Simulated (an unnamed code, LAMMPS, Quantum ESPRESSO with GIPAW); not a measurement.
# Separating shift and quadrupolar coupling in 27Al MQMAS of a model aluminoborate glass

The model is an aluminoborate glass of 35 atoms, Al2B8Ca2Li4O19, relaxed by DFT; shifts by GIPAW (PBE, against aqueous Al3+), field gradients by PAW. The triple-quantum MAS spectrum is simulated at 14.1 T (156.6 MHz, spin 5/2), sheared, with both axes in ppm so that δ_F1 = δ_iso − (10/17) δ_QIS and the centre of gravity δ_F2 = δ_iso + δ_QIS.

| ridge | atoms | δ_F1 (ppm) | δ_F2 (ppm) |
| --- | --- | --- | --- |
| 1 | 1 | 73.48 | 59.49 |
| 2 | 1 | 65.98 | 56.15 |

Q: What are the isotropic shift and the quadrupolar product behind each ridge?

δ_iso = (17 δ_F1 + 10 δ_F2) / 27 and δ_QIS = (17/27)(δ_F2 − δ_F1) = −6000 (P_Q/ν0)² ppm, with P_Q = |C_Q| (1 + η²/3)^½.

| ridge | δ_iso (ppm) | P_Q (MHz) | surroundings in the model | mean bond (Å) | bridge angle (°) |
| --- | --- | --- | --- | --- | --- |
| 1 | 68.3 | 6.00 | Al[4] | 1.755 | 133 |
| 2 | 62.3 | 5.03 | Al[4] | 1.777 | 142 |

The last columns come from the model and can't be read from the spectrum alone. A cell this small, quenched at 20 K/ps, samples local units but gives no reliable shares of them. Strain and the lack of motion tend to raise the couplings of tetrahedral and modifier sites above measured ones. The cell's shape was held, which leaves principal stresses that differ by up to 7.8 GPa. In tests on four oxide crystals this set-up gave field gradients 4 to 9 % above those of a second PAW code at oxygen, and 6 % below at Al in corundum. The response used a single k-point, (¼, ¼, ¼). In tests on three oxide cells of about 25 atoms that left errors of 1 to 3.5 ppm on Si and Al, under 1 ppm on B, Li and H and 5 to 12 ppm on O (r.m.s., against a shifted 2×2×2 mesh); other nuclei were not tested. Spans missed by up to 10 ppm on Si and Al and by tens of ppm on O, so none are given for anions. The reference line of 27Al has a scatter of 4.1 ppm.

Measured cost of this study's runs, whether or not they are used above (Li4Ca2Al2B8O19, 35 atoms), on shared hosts:

| program | run | level | k-mesh | cutoff | hardware | wall time |
| --- | --- | --- | --- | --- | --- | --- |
| unnamed code | cell relaxation | PBE | 1×1×1 | 420 eV | 4 threads of Arm Neoverse V1 | 29 s |
| unnamed code | SCF and fields at the nuclei | PBE | 2×2×2 | 420 eV | 2 threads of Intel Xeon at 2.30GHz | 13 s |

Each time is that of one step. Some steps read the files of earlier runs, which need not all be listed here.

[Hosts, paths, dates, database ids (printed as entryN), source tags and the programs' standing remarks are cut or masked in the printed files.]

[Where a shifted k mesh is named, it is that of the shielding runs; field gradients and relaxations by the unnamed code can have run on the unshifted mesh.]

[This study's Quantum ESPRESSO runs used a patched development version (8.0dev).]
